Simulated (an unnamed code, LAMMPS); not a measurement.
# A ladder of settings on Mg2+ BF4- in dimethyl sulfoxide and 1,3-dioxolane at 400 K (73 atoms), part 4 of 4

Aim: see how far forces, energy, pressure and gap of Mg2+ BF4- in dimethyl sulfoxide and 1,3-dioxolane at 400 K (73 atoms) move when the settings change, and what each change costs. A setting counts as converged where the r.m.s. difference of forces stays under 1 % of the r.m.s. force.

unnamed code; Kohn-Sham DFT, PBE+D4, PAW (set soft_2), plane waves.

The cell: 11 C, 6 O, 30 H, 4 S, 4 B, 16 F and 2 Mg. The network of contacts between molecules at the start is that of the classical potential that made the cell. The density was typed from a rule of thumb and may lie off the real one at this temperature. Only the Γ point is sampled in the main run, in a cell whose shortest periodic width is 9 Å.

So far, gap on the k-mesh (eV): step 13 (what the reference run shows) 4.33.

### 14. Local order

These statistics describe the geometry on which the runs were made.

Density 1.53 g/cm³, 11.65 Å³ an atom.

g(r), total and by pair (bins of 0.2 Å):

| r (Å) | total | H-H | H-F | H-C | H-O | H-B | H-S |
| --- | --- | --- | --- | --- | --- | --- | --- |
| 1.00 | 1.54 | 0.00 | 0.00 | 12.40 | 0.00 | 0.00 | 0.00 |
| 1.20 | 1.58 | 0.00 | 0.00 | 12.75 | 0.00 | 0.00 | 0.00 |
| 1.40 | 1.39 | 0.00 | 0.00 | 0.00 | 0.00 | 0.00 | 0.00 |
| 1.60 | 0.30 | 0.82 | 0.00 | 0.00 | 0.00 | 0.00 | 0.00 |
| 1.80 | 1.23 | 4.82 | 0.00 | 0.00 | 0.00 | 0.00 | 0.00 |
| 2.00 | 0.67 | 0.98 | 0.00 | 0.24 | 3.24 | 0.00 | 0.00 |
| 2.20 | 0.67 | 0.46 | 0.27 | 0.61 | 0.42 | 0.00 | 1.11 |
| 2.40 | 1.09 | 0.81 | 0.86 | 0.17 | 0.31 | 0.00 | 9.16 |
| 2.60 | 0.88 | 1.22 | 0.62 | 1.19 | 0.57 | 0.00 | 1.29 |
| 2.80 | 0.76 | 0.67 | 0.80 | 0.77 | 1.69 | 0.34 | 0.69 |
| 3.00 | 1.02 | 0.67 | 1.32 | 1.50 | 2.31 | 0.61 | 0.94 |
| 3.20 | 0.94 | 1.39 | 0.96 | 0.70 | 1.46 | 1.65 | 0.55 |
| 3.40 | 0.78 | 0.39 | 0.67 | 1.24 | 1.11 | 1.96 | 0.26 |
| 3.60 | 1.08 | 1.26 | 0.93 | 1.11 | 1.17 | 1.09 | 0.45 |
| 3.80 | 1.02 | 1.14 | 0.78 | 1.00 | 1.04 | 0.95 | 0.98 |
| 4.00 | 0.94 | 1.04 | 1.31 | 0.45 | 0.35 | 1.57 | 0.18 |
| 4.20 | 0.98 | 0.81 | 0.87 | 0.93 | 0.85 | 0.81 | 0.95 |
| 4.40 | 1.09 | 1.12 | 1.34 | 0.80 | 0.58 | 0.87 | 0.43 |
| 4.60 | 1.19 | 0.88 | 1.77 | 0.92 | 0.54 | 1.18 | 0.94 |

Bonds by pair of elements; cutoffs follow the first minimum of g(r), held within bounds set by covalent radii, and pairs that aren't listed don't count as bonded:

| pair A-B | cutoff (Å) | bonds | mean length (Å) | spread (Å) | shortest (Å) | B about A | A about B |
| --- | --- | --- | --- | --- | --- | --- | --- |
| H-C | 1.34 | 30 | 1.10 | 0.035 | 1.06 | 1 | 2.73 |
| F-B | 1.72 | 16 | 1.41 | 0.038 | 1.34 | 1 | 4 |
| F-Mg | 2.52 | 6 | 1.98 | 0.09 | 1.88 | 0.375 | 3 |
| C-C | 1.85 | 1 | 1.51 | 0 | 1.51 | 0.182 | 0.182 |
| C-O | 1.73 | 4 | 1.42 | 0.024 | 1.39 | 0.364 | 0.667 |
| C-S | 2.21 | 8 | 1.83 | 0.037 | 1.75 | 0.727 | 2 |
| O-S | 1.93 | 4 | 1.51 | 0.014 | 1.50 | 0.667 | 1 |
| O-Mg | 2.52 | 5 | 1.94 | 0.089 | 1.86 | 0.833 | 2.5 |

How many atoms have how many bonded neighbours:

| element | mean | 1 | 2 | 3 | 4 | 5 | 6 |
| --- | --- | --- | --- | --- | --- | --- | --- |
| B | 4 | 0 | 0 | 0 | 4 | 0 | 0 |
| C | 4 | 0 | 0 | 0 | 11 | 0 | 0 |
| F | 1.38 | 10 | 6 | 0 | 0 | 0 | 0 |
| H | 1 | 30 | 0 | 0 | 0 | 0 | 0 |
| Mg | 5.5 | 0 | 0 | 0 | 0 | 1 | 1 |
| O | 2.17 | 0 | 5 | 1 | 0 | 0 | 0 |
| S | 3 | 0 | 0 | 4 | 0 | 0 | 0 |

Bond angles, per cent of each kind in bins of 5°:

| angle (°) | H-C-H | H-C-S | F-B-F | F-Mg-O |
| --- | --- | --- | --- | --- |
| 70–75 | 0.0 | 0.0 | 0.0 | 6.7 |
| 75–80 | 0.0 | 0.0 | 0.0 | 6.7 |
| 80–85 | 0.0 | 0.0 | 0.0 | 26.7 |
| 85–90 | 0.0 | 0.0 | 0.0 | 6.7 |
| 90–95 | 0.0 | 0.0 | 4.2 | 6.7 |
| 95–100 | 3.7 | 4.2 | 8.3 | 13.3 |
| 100–105 | 14.8 | 16.7 | 20.8 | 20.0 |
| 105–110 | 22.2 | 33.3 | 20.8 | 0.0 |
| 110–115 | 51.9 | 37.5 | 20.8 | 0.0 |
| 115–120 | 7.4 | 8.3 | 12.5 | 0.0 |
| 120–125 | 0.0 | 0.0 | 12.5 | 0.0 |
| 125–130 | 0.0 | 0.0 | 0.0 | 0.0 |
| 130–135 | 0.0 | 0.0 | 0.0 | 0.0 |
| 135–140 | 0.0 | 0.0 | 0.0 | 0.0 |
| 140–145 | 0.0 | 0.0 | 0.0 | 0.0 |
| 145–150 | 0.0 | 0.0 | 0.0 | 13.3 |

Bond angles (no mean is given where the spread exceeds 20°):

| angle | count | mean (°) | spread (°) |
| --- | --- | --- | --- |
| H-C-H | 27 | 110 | 4.6 |
| H-C-S | 24 | 109 | 4.8 |
| F-B-F | 24 | 109 | 7.9 |
| F-Mg-O | 15 | - | - |
| C-S-O | 8 | 108 | 2.6 |

Bond length by coordination (bonds to H left out):

| element | coordination | atoms | mean bond length (Å) |
| --- | --- | --- | --- |
| F | 1 | 10 | 1.41 |
| F | 2 | 6 | 1.70 |
| Mg | 5 | 1 | 1.93 |
| Mg | 6 | 1 | 1.99 |
| O | 2 | 5 | 1.67 |
| O | 3 | 1 | 1.59 |

Rings of the network by King's shortest-path rule, up to 12 atoms, one path for each pair of neighbours; H, halogens, alkali and alkaline-earth atoms are left out, and the last column divides by all other atoms, bonded or not:

| ring size (atoms) | rings | per network atom |
| --- | --- | --- |
| 5 | 1 | 0.04 |

For some of the pairs, g(r) has its first main peak near 1.8 Å (H-H), 1.1 Å (H-C), 2.0 Å (H-O), 3.3 Å (H-B) and 2.4 Å (H-S). Counting bonds as in the table, all B atoms have 4, all C atoms have 4, 62 % of F atoms have 1 and all H atoms have 1 bonded neighbour. The H-C-H angle averages 110° with a spread of 5°. All rings counted have 5 atoms.

Local excerpt of 13 atoms (numbers count through the whole input) about Mg73, one of the 2 Mg atoms; x, y, z are measured from there.

| atom | x | y | z | distance (Å) | bonds | intrinsic-atomic-orbital charge (e) | Fx | Fy | Fz (eV/Å) |
| --- | --- | --- | --- | --- | --- | --- | --- | --- | --- |
| Mg73 | 0.00 | 0.00 | 0.00 | 0.00 | 6 | 1.64 | -0.64 | -0.63 | -1.72 |
| F61 | 1.88 | 0.10 | 0.04 | 1.88 | 2 | -0.47 | 1.69 | -0.55 | 0.64 |
| O25 | -0.33 | -0.89 | 1.65 | 1.90 | 2 | -0.98 | 0.06 | -0.76 | 1.35 |
| F65 | -1.71 | -0.79 | -0.49 | 1.95 | 2 | -0.43 | -0.25 | 0.59 | 0.03 |
| O3 | -0.50 | 1.59 | 1.01 | 1.95 | 3 | -0.44 | -0.41 | 1.32 | 0.38 |
| O45 | 0.39 | -1.62 | -1.29 | 2.11 | 2 | -0.96 | 0.60 | 0.01 | -0.53 |
| F69 | -0.73 | 1.34 | -1.52 | 2.15 | 2 | -0.45 | -0.62 | -1.01 | -0.29 |
| F60 | 1.77 | 2.21 | -0.54 | 2.88 | 1 | -0.45 | -0.30 | 1.69 | 2.00 |
| B57 | 2.76 | 1.23 | -0.22 | 3.03 | 4 | 0.86 | -2.05 | 0.88 | -1.18 |
| C2 | 0.23 | 2.30 | 1.98 | 3.04 | 4 | -0.15 | 1.42 | -0.04 | 1.64 |
| C4 | -1.67 | 2.38 | 1.01 | 3.08 | 4 | 0.06 | -2.26 | -0.24 | -0.68 |
| H11 | -2.48 | 1.67 | 0.82 | 3.10 | 1 | 0.19 | -0.30 | 0.17 | -0.57 |
| H8 | 1.01 | 1.70 | 2.43 | 3.13 | 1 | 0.18 | 0.54 | -0.39 | -0.40 |

The column of bonds counts only the pairs H-C within 1.34 Å, F-B within 1.72 Å, F-Mg within 2.52 Å, C-C within 1.85 Å, C-O within 1.73 Å, C-S within 2.21 Å, O-S within 1.93 Å, O-Mg within 2.52 Å; other neighbours, such as metal atoms beside each other in a compound, aren't counted, and periodic images can show an atom twice.

### 15. Summary of results

```
free energy per atom                             : -379.1312 eV/atom
pressure                                         : 2.156 GPa
r.m.s. force component                           : 0.9379 eV/Å
gap (highest filled to lowest empty level) : 4.328 eV
wall time of the 9 DFT runs                      : 3.1 min
```

Tightening the reference moves its forces by 0.35 % with a cutoff of 500 eV, 0.67 % with the k-mesh 2×2×2 and 0.0016 % with the preset high at the same cutoff, within the tolerance. Of the other numerical variants, cutoff 300 eV (8.7 %) lies over 1 %. Among the changes of functional, dispersion, potentials or spin set against this reference, functional HSE06+D4 moves the forces most, by 258 meV/Å r.m.s. (28 %). The gap changes by +1.67 eV with HSE06 (besides, the parameters of the dispersion term change with the functional).

Between filled and empty levels lie 4.33 eV (at Γ alone); a semilocal functional tends to put such gaps too low. In a disordered cell it changes from sample to sample and from frame to frame. Counting bonds as in the table, all B atoms have 4, all C atoms have 4, 62 % of F atoms have 1 and all H atoms have 1 bonded neighbour.

**Limits.** The force components of 0.94 eV/Å r.m.s. hold both thermal displacement and the mismatch between the potential that made the cell and DFT, above all in bond lengths inside molecules. The pressure of 2.2 GPa is that of one thermal frame, in which the classical model's bond lengths enter as well as the volume, without the kinetic term and with the strain of bonds inside molecules.

Wall times in the study that this comes from, which may hold more runs than are used here (Mg2B4H30C11S4O6F16, 73 atoms), on shared hosts:

| program | run | level | k-mesh | cutoff | hardware | runs | wall time |
| --- | --- | --- | --- | --- | --- | --- | --- |
| unnamed code | SCF and DOS | PBE+D4 | 1×1×1 | 420 eV | 4 threads of Intel Xeon 6975P-C (Granite Rapids) | 2 | 7.1 to 8.3 s each |
| unnamed code | SCF and DOS | PBE+D4 | 2×2×2 | 420 eV | 4 threads of Intel Xeon 6975P-C (Granite Rapids) | 1 | 36 s |
| unnamed code | SCF and DOS | PBE | 1×1×1 | 420 eV | 4 threads of Intel Xeon 6975P-C (Granite Rapids) | 1 | 5.7 s |
| unnamed code | SCF and DOS (altered settings) | PBE+D4 | 1×1×1 | 300 eV | 4 threads of Intel Xeon 6975P-C (Granite Rapids) | 1 | 4.5 s |
| unnamed code | SCF and DOS | BLYP+D4 | 1×1×1 | 420 eV | 4 threads of Intel Xeon 6975P-C (Granite Rapids) | 1 | 7.3 s |
| unnamed code | SCF and DOS | HSE06+D4 | 1×1×1 | 420 eV | 4 threads of Intel Xeon 6975P-C (Granite Rapids) | 1 | 75 s |
| unnamed code | SCF and DOS | PBE+D4 | 1×1×1 | 1050 eV | 4 threads of Intel Xeon 6975P-C (Granite Rapids) | 1 | 34 s |
| unnamed code | SCF and DOS | PBE+D4 | 1×1×1 | 500 eV | 4 threads of Intel Xeon 6975P-C (Granite Rapids) | 1 | 9.2 s |

[Logs are printed without paths, hosts, clocks, repeated set-up lines and the standing remarks that a program may print on its own settings, such as how far it seeks lower states.]

[Hosts, paths, dates, database ids (printed as entryN), source tags and the programs' standing remarks are cut or masked in the printed files.]
